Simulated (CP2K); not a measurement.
## Inner-shell spectrum of 4-aminopyridine

Wanted: line positions and strengths at the C K edge of 4-aminopyridine.

Method: linear-response TDDFT with core-valence separation, all-electron GAPW, in CP2K 2026.2.

Most raw output is cut from this account.

### 1. Set-up

Bond lengths: N1–C2 1.400 Å, C2–C3 1.392 Å, C3–C4 1.387 Å, C4–N5 1.349 Å, N5–C6 1.349 Å, C2–C7 1.392 Å, C6–C7 1.387 Å, N1–H8 1.015 Å, N1–H9 1.015 Å, C3–H10 1.084 Å, C4–H11 1.086 Å, C6–H12 1.086 Å, C7–H13 1.084 Å. Angles: N1–C2–C3 120.4°, N1–C2–C7 120.4°, C3–C2–C7 118.2°, C2–N1–H8 114.1°, C2–N1–H9 114.1°, H8–N1–H9 112.2°, C2–C3–C4 118.8°, C2–C3–H10 121.4°, C4–C3–H10 119.9°, C3–C4–N5 123.9°, C3–C4–H11 120.9°, N5–C4–H11 115.2°, C4–N5–C6 116.3°, N5–C6–C7 123.9°.

### 2. Geometry

The start structure is a rough guess, built from the bonding pattern.

Input file run.inp:

```
&GLOBAL
  PROJECT mol
  RUN_TYPE GEO_OPT
  PRINT_LEVEL LOW
  PREFERRED_DIAG_LIBRARY SCALAPACK
&END GLOBAL
&MOTION
  &GEO_OPT
    OPTIMIZER BFGS
    MAX_ITER 60
    MAX_FORCE 6.0E-4
    MAX_DR 6.0E-3
    RMS_DR 3.0E-3
  &END GEO_OPT
&END MOTION
&FORCE_EVAL
  &DFT
    BASIS_SET_FILE_NAME BASIS_MOLOPT_UZH
    POTENTIAL_FILE_NAME POTENTIAL_UZH
    CHARGE 0
    &MGRID
      CUTOFF 320
      REL_CUTOFF 40
    &END MGRID
    &SCF
      EPS_SCF 1.0E-6
      MAX_SCF 60
    &END SCF
    &XC
      &XC_FUNCTIONAL PBE
      &END XC_FUNCTIONAL
    &END XC
  &END DFT
  &SUBSYS
    &CELL
      ABC 12 12 12
      PERIODIC XYZ
    &END CELL
    &TOPOLOGY
      &CENTER_COORDINATES
      &END CENTER_COORDINATES
    &END TOPOLOGY
    &COORD
      N     2.050600   -0.243400    0.387700
      C     0.696300   -0.054000    0.086700
      C    -0.016600    0.990200    0.669500
      C    -1.381700    1.075200    0.441200
      N    -2.078700    0.181200   -0.290200
      C    -1.378200   -0.857400   -0.790800
      C    -0.012900   -1.024900   -0.615100
      H     2.550800   -0.809400   -0.290800
      H     2.548200    0.612000    0.615300
      H     0.473200    1.729500    1.292100
      H    -1.968600    1.885300    0.864000
      H    -1.962200   -1.584200   -1.347700
      H     0.479900   -1.900100   -1.021700
    &END COORD
    &KIND N
      BASIS_SET TZV2P-MOLOPT-PBE-GTH-q5
      POTENTIAL GTH-PBE-q5
    &END KIND
    &KIND C
      BASIS_SET TZV2P-MOLOPT-PBE-GTH-q4
      POTENTIAL GTH-PBE-q4
    &END KIND
    &KIND H
      BASIS_SET TZV2P-MOLOPT-PBE-GTH-q1
      POTENTIAL GTH-PBE-q1
    &END KIND
  &END SUBSYS
&END FORCE_EVAL
```

Launch:

```bash
OMP_NUM_THREADS=2 cp2k.psmp -i run.inp -o run.out
```

The job ended after 2.7 min (2 threads of Arm Neoverse V2, shared host; peak memory 0.99 GiB; 4.6 min of CPU time).

The optimisation converged. Bond lengths (Å): N1–C2 1.385, C2–C3 1.408, C2–C7 1.408, C3–C4 1.393, C4–N5 1.348, N5–C6 1.348, C6–C7 1.393, N–H 1.014, C–H 1.091 to 1.094.

### 3. C K edge, PBEh(45%), aug-cc-pVDZ

One atom of each bonding pattern is excited: C2 (bonded to 2 C and N), C3 (bonded to 2 C and H), counted 2 times and C4 (bonded to C, N and H), counted 2 times.

Input file run.inp:

```
&GLOBAL
  PROJECT mol
  RUN_TYPE ENERGY
  PRINT_LEVEL LOW
  PREFERRED_DIAG_LIBRARY SCALAPACK
&END GLOBAL
&FORCE_EVAL
  &DFT
    BASIS_SET_FILE_NAME EMSL_BASIS_SETS
    POTENTIAL_FILE_NAME POTENTIAL
    AUTO_BASIS RI_XAS MEDIUM
    CHARGE 0
    &MGRID
      CUTOFF 300
      REL_CUTOFF 50
      NGRIDS 5
    &END MGRID
    &QS
      METHOD GAPW
    &END QS
    &POISSON
      PERIODIC NONE
      PSOLVER WAVELET
    &END POISSON
    &SCF
      SCF_GUESS ATOMIC
      EPS_SCF 1.0E-07
      MAX_SCF 60
    &END SCF
    &XC
      &XC_FUNCTIONAL
        &HYB_GGA_XC_PBEH
          _BETA 0.45
        &END HYB_GGA_XC_PBEH
      &END XC_FUNCTIONAL
      &HF
        FRACTION 0.45
        &MEMORY
          MAX_MEMORY 6000
        &END MEMORY
      &END HF
    &END XC
    &XAS_TDP
      &DONOR_STATES
        DEFINE_EXCITED BY_INDEX
        ATOM_LIST 2 3 4
        STATE_TYPES 1s 1s 1s
        N_SEARCH 7
        LOCALIZE
      &END DONOR_STATES
      TAMM_DANCOFF T
      N_EXCITED 30
      GRID C 150 200
      &KERNEL
        RI_REGION 3
        &XC_FUNCTIONAL
          &HYB_GGA_XC_PBEH
            _BETA 0.45
          &END HYB_GGA_XC_PBEH
        &END XC_FUNCTIONAL
        &EXACT_EXCHANGE
          FRACTION 0.45
        &END EXACT_EXCHANGE
      &END KERNEL
    &END XAS_TDP
    &LOCALIZE
    &END LOCALIZE
  &END DFT
  &SUBSYS
    &CELL
      ABC 13 13 13
      PERIODIC NONE
    &END CELL
    &TOPOLOGY
      &CENTER_COORDINATES
      &END CENTER_COORDINATES
    &END TOPOLOGY
    &COORD
      N     2.060736   -0.231934    0.359530
      C     0.705198   -0.078568    0.122194
      C    -0.021172    0.998838    0.664312
      C    -1.394937    1.068990    0.445229
      N    -2.107130    0.170273   -0.262718
      C    -1.397236   -0.852613   -0.779104
      C    -0.023843   -1.024928   -0.622888
      H     2.575136   -0.842530   -0.265947
      H     2.576935    0.591743    0.649014
      H     0.480652    1.767724    1.253320
      H    -1.963870    1.902451    0.866148
      H    -1.967032   -1.585331   -1.357225
      H     0.476562   -1.884115   -1.071863
    &END COORD
    &KIND N
      BASIS_SET aug-cc-pVDZ
      POTENTIAL ALL
    &END KIND
    &KIND C
      BASIS_SET aug-cc-pVDZ
      POTENTIAL ALL
    &END KIND
    &KIND H
      BASIS_SET aug-cc-pVDZ
      POTENTIAL ALL
    &END KIND
  &END SUBSYS
&END FORCE_EVAL
```

Run time: 88 s. Hardware: 2 threads; peak memory 2.4 GiB; 2.7 min of CPU time.

215 basis functions. The leading line of an atom is its first one with 35 % of the strongest within 2.5 eV of its lowest line over the strength cut. The first lines with a strength over 0.0015, states within 0.01 eV together:

```csv
atom,energy (eV),states,"strength, one atom"
C2 (bonded to 2 C and N),282.58,1,0.0642
,285.82,1,0.0017
,286.70,1,0.0044
,287.42,1,0.0034
,288.22,1,0.0026
,288.45,1,0.0024
,288.82,1,0.0056
"C3 (bonded to 2 C and H), 2 alike",281.68,1,0.0446
,283.98,1,0.0112
,284.74,1,0.0036
,285.68,1,0.0039
,285.88,1,0.0046
,286.46,1,0.0046
,286.79,1,0.0015
"C4 (bonded to C, N and H), 2 alike",281.76,1,0.0582
,285.10,1,0.0101
,285.68,1,0.0023
,286.55,1,0.0027
,286.80,1,0.0030
,287.44,1,0.0017
,287.85,1,0.0065
```

On this uncorrected scale the thresholds (GW2X ionisation energy less its shift, from the run below) lie at C2 287.7, C3 286.0 and C4 286.9 eV; lines above them are discretised continuum.

Broadened with Gaussians of full width 0.5 eV, alike atoms added (oscillator strength per eV; rows of zeros left out):

```csv
E (eV),sum,C2,C3,C4
281.00,0.001,0.000,0.001,0.000
281.25,0.034,0.000,0.022,0.013
281.50,0.219,0.000,0.116,0.104
281.75,0.375,0.000,0.158,0.217
282.00,0.174,0.003,0.055,0.116
282.25,0.056,0.036,0.005,0.016
282.50,0.112,0.111,0.000,0.001
282.75,0.089,0.088,0.000,0.000
283.00,0.019,0.018,0.001,0.000
283.25,0.002,0.001,0.001,0.000
283.50,0.003,0.000,0.003,0.000
283.75,0.023,0.000,0.023,0.000
284.00,0.042,0.000,0.042,0.000
284.25,0.020,0.000,0.020,0.000
284.50,0.010,0.000,0.009,0.001
284.75,0.023,0.000,0.014,0.010
285.00,0.042,0.000,0.009,0.034
285.25,0.037,0.000,0.006,0.031
285.50,0.030,0.001,0.016,0.013
285.75,0.042,0.003,0.031,0.009
286.00,0.029,0.002,0.024,0.003
286.25,0.023,0.001,0.017,0.005
286.50,0.046,0.005,0.023,0.017
286.75,0.054,0.008,0.021,0.025
287.00,0.037,0.004,0.018,0.015
287.25,0.027,0.005,0.013,0.009
287.50,0.042,0.008,0.018,0.017
287.75,0.070,0.006,0.034,0.031
288.00,0.061,0.005,0.029,0.027
288.25,0.050,0.009,0.023,0.018
288.50,0.061,0.011,0.023,0.026
288.75,0.058,0.017,0.014,0.027
289.00,0.046,0.019,0.010,0.017
289.25,0.045,0.012,0.015,0.017
289.50,0.049,0.012,0.020,0.018
289.75,0.070,0.024,0.021,0.025
```

### 4. GW2X correction, C K edge

Changed: GW2X switched on. The orbitals of the earlier run with this functional and basis are copied in, so most of the SCF is skipped.

run.inp: that of step 3 with these lines changed.

```diff
@@ -25,3 +25,3 @@
     &SCF
-      SCF_GUESS ATOMIC
+      SCF_GUESS RESTART
       EPS_SCF 1.0E-07
@@ -64,2 +64,4 @@
       &END KERNEL
+      &GW2X
+      &END GW2X
     &END XAS_TDP
```

The job ended after 36 s (2 threads; peak memory 2.5 GiB; 66 s of CPU time).

The closing ENERGY line (-301.755 Ha) differs from the SCF total energy (-303.356 Ha); it is printed after the GW2X step and isn't used here.

Against PBEh(45%) in aug-cc-pVDZ, the leading lines move by +5.78 eV (C2, to 288.36), +5.68 eV (C3, to 287.36) and +5.79 eV (C4, to 287.55).

```csv
atom,GW2X shift (eV),core ionisation energy (eV),leading line (eV),term value (eV)
C2,5.78,293.51,288.36,5.15
C3,5.68,291.71,287.36,4.35
C4,5.79,292.65,287.55,5.10
```

### 5. Another basis, C K edge

Changed: basis from aug-cc-pVDZ to 6-31G*.

run.inp: that of step 3 with these lines changed.

```diff
@@ -93,3 +93,3 @@
     &KIND N
-      BASIS_SET aug-cc-pVDZ
+      BASIS_SET 6-31G*
       POTENTIAL ALL
@@ -97,3 +97,3 @@
     &KIND C
-      BASIS_SET aug-cc-pVDZ
+      BASIS_SET 6-31G*
       POTENTIAL ALL
@@ -101,3 +101,3 @@
     &KIND H
-      BASIS_SET aug-cc-pVDZ
+      BASIS_SET 6-31G*
       POTENTIAL ALL
```

Run time: 36 s. Hardware: 2 threads; peak memory 1.3 GiB; 57 s of CPU time.

Against PBEh(45%) in aug-cc-pVDZ, the leading lines move by +0.13 eV (C2, to 282.71), +0.06 eV (C3, to 281.74) and +0.02 eV (C4, to 281.78). The next line of C2 over the strength cut lies 4.80 eV higher, against 3.24.

```csv
atom,energy (eV),states,"strength, one atom"
C2 (bonded to 2 C and N),282.71,1,0.0642
,287.51,1,0.0147
,288.18,1,0.0067
,288.60,1,0.0053
"C3 (bonded to 2 C and H), 2 alike",281.74,1,0.0446
,285.32,1,0.0301
,287.58,1,0.0091
,288.00,1,0.0099
"C4 (bonded to C, N and H), 2 alike",281.78,1,0.0575
,286.59,1,0.0296
,288.82,1,0.0042
,288.94,1,0.0057
```

### 6. Scalar relativity, C K edge

Changed: relativity from none to ZORA.

run.inp: that of step 3 with these lines changed.

```diff
@@ -29,2 +29,7 @@
     &END SCF
+    &RELATIVISTIC
+      METHOD ZORA
+      ZORA_TYPE MP
+      TRANSFORMATION ATOM
+    &END RELATIVISTIC
     &XC
```

Elapsed: 89 s, on 2 threads; peak memory 2.4 GiB.

Against PBEh(45%) in aug-cc-pVDZ, the leading lines move by +0.19 eV (C2, to 282.77), +0.17 eV (C3, to 281.85) and +0.26 eV (C4, to 282.02). The next line of C2 over the strength cut lies 3.30 eV higher, against 3.24.

### 7. A changed run, C K edge

In this try the input is made faulty on purpose, to show what that does.

run.inp: that of step 3 with these lines changed.

```diff
@@ -25,3 +25,3 @@
     &SCF
-      SCF_GUESS ATOMIC
+      SCF_GUESS RESTART
       EPS_SCF 1.0E-07
@@ -48,3 +48,2 @@
         N_SEARCH 7
-        LOCALIZE
       &END DONOR_STATES
@@ -65,4 +64,2 @@
     &END XAS_TDP
-    &LOCALIZE
-    &END LOCALIZE
   &END DFT
```

The job ended after 34 s (2 threads; peak memory 2.3 GiB; 62 s of CPU time).

The input has a fault: the core orbitals of equivalent atoms are not localised. Against PBEh(45%) in aug-cc-pVDZ, the leading lines move by 0.00 eV (C2, to 282.58), +1.84 eV (C3, to 283.52) and +0.28 eV (C4, to 282.04).

The donor orbital has only 64 % of its charge on the excited atom.

```csv
atom,energy (eV),states,"strength, one atom"
C2 (bonded to 2 C and N),282.58,1,0.0638
,285.82,1,0.0017
,286.70,1,0.0045
,287.42,1,0.0034
"C3 (bonded to 2 C and H), 2 alike",283.52,1,0.0101
,284.23,1,0.0038
,284.87,1,0.0029
,285.42,1,0.0033
"C4 (bonded to C, N and H), 2 alike",282.04,1,0.0507
,285.23,1,0.0088
,285.76,1,0.0024
,286.63,1,0.0027
```

### 8. The C K edge level by level

```csv
level,exact exchange (%),C2 (eV),C3 (eV),C4 (eV)
PBEh(45%),45,282.58,281.68,281.76
PBEh(45%) + GW2X,45,288.36,287.36,287.55
```

Leading lines.

### 9. Results

```yaml
c_1s_ionisation_energy_pbeh_45_gw2x: C2 293.51, C3 291.71 and C4 292.65 eV
c_k_edge_leading_lines_pbeh_45_gw2x: C2 288.36 eV, C3 287.36 eV and C4 287.55 eV
```

What this shows: ZORA raises the C K line by 0.19 eV in this basis. At PBEh(45%) + GW2X the leading lines run from C3 (bonded to 2 C and H) to C2 (bonded to 2 C and N) over 1.00 eV. Not shown: PBE at the C K edge, which gave a spurious low root or one that runs against the share of exact exchange. Lines are vertical, at one geometry, with no vibrational structure. GW2X ionisation energies and lines can be off by 1 to 2 eV either way, and a good line position may hide errors that cancel. These values hold no scalar relativity, about 0.1 eV for C 1s. Rydberg lines, and the discretised continuum above threshold, depend on the basis and the box.

[Logs are printed without paths, hosts, clocks, repeated set-up lines and the standing remarks that a program may print on its own settings, such as how far it seeks lower states.]

[Hosts, paths, dates, database ids (printed as entryN), source tags and the programs' standing remarks are cut or masked in the printed files.]
